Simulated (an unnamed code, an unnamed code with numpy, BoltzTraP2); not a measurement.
# TlAgF2 (invented, alpha-NaFeO2 type): polar coupling, polarons and model mobilities

Wanted: Fröhlich constants, polaron energies and a first estimate of mobilities in TlAgF2 (invented, alpha-NaFeO2 type). The cell was relaxed beforehand at this level; its volume lies 17.4 % under that of the starting entry.

Main program and level: unnamed code; DFT LDA, scalar-relativistic, plane waves, PAW.

Most raw output is cut from this account.

## (1) Set-up

The structure is trigonal, space group R-3m (No. 166). Conventional cell: a = 3.883 Å, b = 3.883 Å, c = 14.221 Å, α = 90.00°, β = 90.00°, γ = 120.00°. Nearest to Ag lie 6 F at 2.42 Å. Nearest to Tl lie 6 F at 2.68 Å. F has 3 Ag at 2.42 Å nearest. Farther neighbours and most contacts between anions are not listed.

## (2) Tighter thresholds

The runs that follow take small differences, which need a base closer to rest than an ordinary relaxation gives.

input.yaml reads:

```yaml
crystal:
  lattice:
    - [1.9414054791, 1.1208709759, 4.7401926331]
    - [-1.9414054791, 1.1208709759, 4.7401926331]
    - [0.0, -2.2417419519, 4.7401926331]
  atoms:
    - { symbol: Ag, position: [1.0, 0.0, 0.0] }
    - { symbol: Tl, position: [0.5, 0.5, 0.5] }
    - { symbol: F, position: [0.2700600053, 0.2700600053, 0.2700600053] }
    - { symbol: F, position: [0.7299399947, 0.7299399947, 0.7299399947] }
kpoints:
  mp_grid: { grid: [9, 9, 9] }
hamiltonian:
  xc: lda
scf:
  occupations: { method: fixed }
output:
  forces: true
  stress: true
  eigenvalues: true
relax:
  adjacent_minimum: "off"
  f_tol: 0.001
  max_steps: 60
  cell: { stress_tol: 0.01 }
```

Run with:

```console
> dft run input.yaml --threads 2 --pin off --max-ram 5120MiB --backend cpu --events-out ev --progress --plain --runs-dir out
```

Run time: 21 s. Hardware: 2 threads of AMD EPYC 7R43, shared host; peak memory 0.48 GiB.

Step by step:

| step | energy less that of the first step (eV) | largest force component (eV/Å) | pressure (GPa) | volume (Å³) |
| --- | --- | --- | --- | --- |
| 1 | 0.0000 | 0.0003 | 0.00 | 61.89 |
| 2 | 0.0000 | 0.0002 | 0.00 | 61.88 |
| 3 | -0.0001 | 0.0008 | -0.01 | 61.88 |
| 4 | -0.0001 | 0.0001 | 0.01 | 61.87 |
| 5* | 0.0000 | 0.0001 | 0.00 | 61.87 |

Relaxation steps marked * repeat the geometry before them on a plane-wave basis chosen anew for their cell, so energy and pressure can jump there.

Forces are held to the 12 operations that the run works with; a distortion that breaks them can't arise in this run.

| conventional cell, symmetrised | before | after | change |
| --- | --- | --- | --- |
| a (Å) | 3.883 | 3.884 | +0.0 % |
| b (Å) | 3.883 | 3.884 | +0.0 % |
| c (Å) | 14.221 | 14.203 | -0.1 % |
| volume (Å³/atom) | 15.47 | 15.47 | -0.0 % |

Numbers from this step:

- free energy: -20191.5228 eV
- pressure: 0.002494 GPa
- energy per atom: -5047.8807 eV
- volume per atom: 15.47 Å³
- VBM k: 0.3333, 0.3333, -0.4444
- CBM k: 0.4444, 0.4444, 0.4444
- gap on the ground-state mesh: 1.068 eV
- direct gap on the ground-state mesh: 1.256 eV

## (3) Effective masses

The curvature is taken from levels at small steps around each extremum, in 13 directions and at two step lengths.

input.yaml reads:

```yaml
crystal:
  lattice:
    - [1.9422069662, 1.1213337148, 4.7344603617]
    - [-1.9422069662, 1.1213337148, 4.7344603617]
    - [0.0, -2.2426674296, 4.7344603617]
  atoms:
    - { symbol: Ag, position: [1.0, 0.0, 0.0] }
    - { symbol: Tl, position: [0.5, 0.5, 0.5] }
    - { symbol: F, position: [0.2700866875, 0.2700866875, 0.2700866875] }
    - { symbol: F, position: [0.7299133125, 0.7299133125, 0.7299133125] }
kpoints:
  mp_grid: { grid: [9, 9, 9] }
hamiltonian:
  xc: lda
scf:
  occupations: { method: gaussian, width: 0.01 }
  n_extra_bands: 10
output:
  eigenvalues: true
  eigenstates:
    kpoints:
      - [-0.5, -0.5, -0.5]
      - [-0.497527105, -0.502472895, -0.5]
      - [-0.498572274, -0.498572274, -0.502855453]
      - [-0.493971898, -0.493971898, -0.493971898]
      - [-0.497241844, -0.500739046, -0.50201911]
      - [-0.499260954, -0.502758156, -0.49798089]
      - [-0.493988887, -0.497486089, -0.495737488]
      - [-0.502513911, -0.506011113, -0.504262512]
      [... 151 more points cut here ...]
checkpoint:
  read: start.run
  write: ck
  compress: false
  write_wavefunctions: false
  write_every: 100000
```

It took 8.8 s on 2 threads; peak memory 0.48 GiB.

Numbers from this step:

| Item | Value |
| --- | --- |
| gap | 0.994 eV |
| least direct gap at the extrema | 1.185 eV |

Principal masses from central differences at 0.008 and 0.03 1/Å; none where several bands meet, where no mass tensor could be fitted or where the gap at the point is too small for a parabola. Band extrema:

| band | point | k1 | k2 | k3 | valleys in the zone | degeneracy | E - E_VBM (eV) | direct gap there (eV) | m1 (m_e) | m2 (m_e) | m3 (m_e) | DOS mass of one valley (m_e) | conductivity mass (m_e) | non-parabolicity (1/eV) |
| --- | --- | --- | --- | --- | --- | --- | --- | --- | --- | --- | --- | --- | --- | --- |
| conduction | T | -0.5 | -0.5 | -0.5 | 1 | 1 | 0.994 | 1.185 | 0.276 | 0.481 | 0.481 | 0.4 | 0.385 | - |
| valence | (0.35,0.35,0.57) | 0.3469 | 0.3469 | -0.4297 | 6 | 1 | 0 | 2.296 | 0.682 | 1.66 | 3.02 | 1.51 | 1.25 | - |
| valence | Γ-S_0 0.68 | 0 | 0.24 | -0.24 | 6 | 1 | -0.0167 | 3.24 | 0.925 | 0.992 | 3.32 | 1.45 | 1.25 | - |

The refined gap is 0.994 eV, 74 meV under the value on the ground-state mesh, which misses an extremum. Spin–orbit coupling is left out, and with these heavy atoms it can move the edges and change the masses.

## (4) Deformation potentials

Levels of different cells share no zero. Differences between bands need none; single edges are taken against the potential at the nuclei and a deep semicore band.

This step: DFT LDA, scalar-relativistic, plane waves, PAW (unnamed code with numpy post-processing).

This step gave:

```
modulus for uniform scaling (Voigt)     : 78.8 GPa
conduction volume potential             : -1.76 eV, from the deepest semicore band
valence volume potential                : -2.604 eV, from the deepest semicore band
longitudinal constants                  : 101, 101, 51.8 GPa, along x, y and z of the run's Cartesian frame, ions relaxed
effective acoustic potentials           : 3.08, 3.18 eV, electrons and holes, as the scattering model takes them: the volume part, with a shear part where a uniaxial potential or b and d were obtained; below cubic symmetry the r.m.s. over the strain directions that were run, each counted once
bulk modulus                            : 44.4 GPa
volume deformation potential of the gap : 0.844 eV, dE_gap/dlnV
pressure coefficient of the gap         : 67 meV/GPa
```

Central differences at +-0.005; hydro per unit volume strain; mean over a degenerate set; potential at the nuclei: smooth potential under a Gaussian of 0.2 Å, mean over atoms; neither reference gives absolute potentials. Deformation, by row:

| strain | band | point | kx (Å⁻¹) | ky (Å⁻¹) | kz (Å⁻¹) | dE/d(strain), from the electrostatic potential at the nuclei (eV) | the same from the deepest semicore band (eV) | lowest branch less the mean (eV) | highest branch less the mean (eV) |
| --- | --- | --- | --- | --- | --- | --- | --- | --- | --- |
| hydro | conduction | T | 0 | 0 | -0.664 | -2.638 | -1.76 | - | - |
| hydro | valence | (0.35,0.35,0.57) | 0 | 0.417 | -0.559 | -3.482 | -2.604 | - | - |
| xx | conduction | T | 0 | 0 | -0.664 | -2.566 | -0.524 | - | - |
| xx | valence | (0.35,0.35,0.57) | 0 | 0.417 | -0.559 | -1.168 | 0.874 | - | - |
| xx | valence | (0.35,0.35,0.57) | 0.361 | -0.209 | -0.559 | -5.974 | -3.932 | - | - |
| zz | conduction | T | 0 | 0 | -0.664 | -3.007 | -4.328 | - | - |
| zz | valence | (0.35,0.35,0.57) | 0 | 0.417 | -0.559 | -1.788 | -3.11 | - | - |

One per cent more volume, by uniform scaling, moves the gap of 0.99 eV by +8 meV.

## (5) Zone-centre phonons and dielectric response

Polar scattering is set by the two dielectric constants and the longitudinal optical modes, which linear response at the zone centre gives.

This step: DFT LDA, scalar-relativistic, plane waves, PAW (unnamed code).

input.yaml, the sections that differ from step 3:

```yaml
scf:
  occupations: { method: fixed }
output:
  eigenvalues: true
phonons:
  method: dfpt
  dielectric: true
  rigid_motions: translations
# crystal, kpoints, hamiltonian: as in step 3
# checkpoint: removed
```

The job ended after 4.7 min (2 threads; peak memory 1.6 GiB).

Numbers from this step:

```
point group : -3m
```

ε∞:

```
5.56 0.00 0.00
0.00 5.56 0.00
0.00 0.00 5.88
```

ε₀ (ions relaxed, fixed cell):

```
22.10  0.00  0.00
 0.00 22.10  0.00
 0.00  0.00 57.12
```

Born charge (rows field, columns displacement) (e), principal values of the symmetric part by kind of site:

| atom | atoms with these values | low | middle | high | mean |
| --- | --- | --- | --- | --- | --- |
| Ag1 | 1 | 0.98 | 1.61 | 1.61 | 1.40 |
| Tl2 | 1 | 1.99 | 1.99 | 2.06 | 2.01 |
| F3 | 2 | -1.80 | -1.80 | -1.52 | -1.70 |

In full for F3:

```
-1.80  0.00  0.00
 0.00 -1.80  0.00
 0.00  0.00 -1.52
```

Transverse modes. Infrared lines, with heights relative to the strongest:

| position (cm⁻¹) | label | IR intensity ((D/A)^2/amu), degenerate modes summed, relative |
| --- | --- | --- |
| 54 | Eu | 7.6 |
| 57 | A2u | 22 |
| 84 | A2u | 17 |
| 168 | Eg | 0.0 |
| 174 | Eu | 100 |
| 228 | A1g | 0.0 |

No LO-TO term; unit eigenvectors of the mass-weighted matrix. The modes at Γ (shares of kinetic energy by element, %):

| mode | frequency (cm⁻¹) | symmetry | Ag % | Tl % | F % |
| --- | --- | --- | --- | --- | --- |
| 1 | 0.0 | - | 31 | 58 | 11 |
| 2 | 0.0 | - | 31 | 58 | 11 |
| 3 | 0.0 | - | 31 | 58 | 11 |
| 4 | 54.4 | Eu | 49 | 41 | 10 |
| 5 | 54.4 | Eu | 49 | 41 | 10 |
| 6 | 56.8 | A2u | 45 | 3 | 51 |
| 7 | 84.5 | A2u | 24 | 38 | 38 |
| 8 | 168.3 | Eg | 0 | 0 | 100 |
| 9 | 168.3 | Eg | 0 | 0 | 100 |
| 10 | 174.2 | Eu | 20 | 0 | 79 |
| 11 | 174.2 | Eu | 20 | 0 | 79 |
| 12 | 227.5 | A1g | 0 | 0 | 100 |

Displacements in mode 4 (54.4 cm⁻¹), the largest set to 1:
```
Ag1 -0.02  1.00  0.00
Tl2  0.01 -0.67  0.00
F3  -0.01  0.76  0.00
F4  -0.01  0.76  0.00
```

Displacements in mode 10 (174.2 cm⁻¹), the largest set to 1:
```
Ag1  0.00 -0.30  0.00
Tl2  0.00 -0.03  0.00
F3   0.00  1.00  0.00
F4   0.00  1.00  0.00
```

The ions raise the dielectric constant from 5.66 to 33.8, as means over the axes. At Γ itself the modes leave out the LO-TO term; with it the longitudinal polar modes lie above their transverse partners.

## (6) Polaron and mobility models

The masses and dielectric data now enter closed formulas: Feynman's polaron for polar coupling, and, with the potentials and the stiffness, relaxation times for acoustic, polar and impurity scattering.

This step: DFT LDA, scalar-relativistic, plane waves, PAW (unnamed code with numpy post-processing).

This step gave:

```
electron hydrogenic level : 4.6 meV, effective-mass donor or acceptor, conductivity mass and static constant
electron bohr radius      : 46.4 Å
hole hydrogenic level     : 14.9 meV, effective-mass donor or acceptor, conductivity mass and static constant
hole bohr radius          : 14.3 Å
Wannier exciton binding   : 125, 3.51 meV, with eps_inf and with eps_static
```

Parabolic valleys; elastic rates added, polar scattering with in-scattering (Rode's ladder). Electrons at 300 K, model:

| n = N_ionised (cm^-3) | mobility (cm²/Vs) | \|S\| (uV/K) | conductivity (S/cm) | power factor (uW/cm K²) |
| --- | --- | --- | --- | --- |
| 1.00e15 | 56.6 | 946 | 0.00906 | 0.00811 |
| 1.00e16 | 56.5 | 747 | 0.0906 | 0.0506 |
| 1.00e17 | 56.2 | 550 | 0.9 | 0.272 |
| 1.00e18 | 54.3 | 356 | 8.7 | 1.1 |
| 1.00e19 | 51.3 | 184 | 82.2 | 2.79 |
| 1.00e20 | 75.1 | 58 | 1200 | 4 |

Isotropic Froehlich model, one effective LO mode; binding, v, w, mass and radius near 0 K, while the mobility takes v and w at 300 K. Polarons, by row:

| carrier | Froehlich alpha | alpha hw (meV) | Feynman binding energy (meV) | v | w | model mass v²/w² (band masses) | radius (Å) | Hellwarth mobility at 300 K (cm²/Vs) |
| --- | --- | --- | --- | --- | --- | --- | --- | --- |
| electron | 1.95 | 60.1 | 62 | 3.19 | 2.68 | 1.42 | 31.4 | 33.7 |
| hole | 3.79 | 117 | 124 | 3.58 | 2.35 | 2.31 | 11 | 3.45 |

300 K, model. The mobility, electron, mobility by carriers:

| carriers (cm^-3) | mobility, electron, mobility (cm²/Vs) |
| --- | --- |
| 1.0e15 | 56.6 |
| 1.0e16 | 56.5 |
| 1.0e17 | 56.2 |
| 1.0e18 | 54.3 |
| 1.0e19 | 51.3 |
| 1.0e20 | 75.1 |

Models at n = N_ionised = 1e16 cm^-3; no intervalley or optical deformation scattering. Electron mobility against temperature; values in cm²/Vs:

| temperature (K) | Hellwarth polaron | acoustic | polar optical | impurity | total |
| --- | --- | --- | --- | --- | --- |
| 100 | 198 | 29000 | 942 | 93800 | 882 |
| 150 | 79.5 | 15800 | 239 | 1.5e5 | 234 |
| 200 | 51.5 | 10300 | 116 | 2.2e5 | 115 |
| 300 | 33.7 | 5590 | 57.2 | 3.6e5 | 56.5 |
| 400 | 27.1 | 3630 | 41.1 | 5.3e5 | 40.6 |
| 500 | 23.6 | 2600 | 34 | 7.0e5 | 33.5 |
| 700 | 19.7 | 1570 | 27.2 | 1.1e6 | 26.6 |

Models at n = N_ionised = 1e16 cm^-3; no intervalley or optical deformation scattering. Hole mobility, Hellwarth polaron against temperature:

| temperature (K) | hole mobility, Hellwarth polaron (cm²/Vs) |
| --- | --- |
| 100 | 19 |
| 150 | 7.58 |
| 200 | 4.99 |
| 300 | 3.45 |
| 400 | 2.92 |
| 500 | 2.64 |
| 700 | 2.33 |

Formulas: α = (e²/4πε₀ħ)(1/ε∞ − 1/ε₀)√(m/2ħω) with the density-of-states mass of one valley; Feynman's variational v and w at temperature (Ōsaka), with Hellwarth's mobility on the conductivity mass; acoustic rate ∝ D² kT g(E)/C; Brooks–Herring impurities; elastic rates added at each energy, and the polar term solved with its in-scattering on Rode's ladder of energies E ± ħω; hydrogenic level 13.6 eV · m/ε₀² on the conductivity mass. The relaxation-time rows were computed again from the same inputs, since a first pass had left out the in-scattering and read low.

The models took:

| Quantity | Value |
| --- | --- |
| masses from | DFT LDA, scalar-relativistic, plane waves, PAW  |
| coupling from | DFT LDA, scalar-relativistic, plane waves, PAW  |
| ε∞ | 5.665  |
| ε static | 33.77  |
| LO energy | 30.75 meV, effective (Hellwarth-Biaggio B) |
| longitudinal modulus | 84.6 GPa |
| potential reference | deepest semicore band  |
| electron DOS mass | 0.4 m_e, one valley and band |
| electron conductivity mass | 0.385 m_e |
| electron valleys or bands | 1  |
| electron deformation potential | 3.08 eV (0.5 at least) |
| hole DOS mass | 1.51 m_e, one valley and band |
| hole conductivity mass | 1.25 m_e |
| hole valleys or bands | 6  |

## (7) Results

* electron polaron: α = 1.95, binding 62 meV, Hellwarth mobility (polar modes) 33.7 cm²/Vs at 300 K
* hole polaron: α = 3.79, binding 124 meV, Hellwarth mobility (polar modes) 3.45 cm²/Vs at 300 K
* electron mobility, model, 300 K, 1e17 cm⁻³: 56.2 cm²/Vs
* electron hydrogenic level: 4.6 meV, effective-mass donor or acceptor, conductivity mass and static constant
* electron bohr radius: 46.4 Å
* hole hydrogenic level: 14.9 meV, effective-mass donor or acceptor, conductivity mass and static constant
* hole bohr radius: 14.3 Å
* Wannier exciton binding: 125, 3.51 meV, with eps_inf and with eps_static

What this shows: The relaxation-time mobilities include in-scattering, computed again from the inputs after a first pass without it. Both carriers couple with intermediate strength, and form large polarons of raised mass. No relaxation-time mobility is given for the hole: its polar coupling is too strong for a scattering picture. The continuum model cannot tell whether a carrier traps itself on a few atoms, as holes do in many halides and oxides. Two models stand side by side: the polaron model dresses the carrier and counts polar modes alone, while the relaxation-time model keeps the bare mass and adds acoustic and impurity scattering, so their mobilities need not agree. Hellwarth's formula also reads low where kT is well under the phonon energy, by about 3kT/2ħω. For electrons at 300 K and 1e16 cm⁻³ the polar optical scattering limits the model's mobility. The pressure coefficient in the table follows from the strain along each axis, since pressure strains this cell unevenly. The masses differ strongly by direction, which one averaged mobility hides. These are closed-form models on parabolic, isotropic bands, good for trends. They leave out intervalley, optical deformation and piezoelectric scattering, so where polar coupling is weak the mobilities can be several times too high, for holes up to ten times. Semilocal functionals usually give gaps that are too small, and light masses that are too light along with them. Spin–orbit coupling is left out, which can shift and split bands of the heavier elements. The structure was built on a prototype and is not known to exist; its stability against other structures was not tested. Heavy hole masses rest on level differences of a few meV, which the changing plane-wave count disturbs at this cutoff; they can be off by a quarter. Below cubic symmetry pressure strains the axes unequally, so the pressure coefficient is built from the potentials along the axes and differs from −a/B.

[Launcher and loader lines and one remark on files are left out of these logs.]

[Logs are printed without paths, hosts, clocks, repeated set-up lines and the standing remarks that a program may print on its own settings, such as how far it seeks lower states.]

[Hosts, paths, dates, database ids (printed as entryN), source tags and the programs' standing remarks are cut or masked in the printed files.]
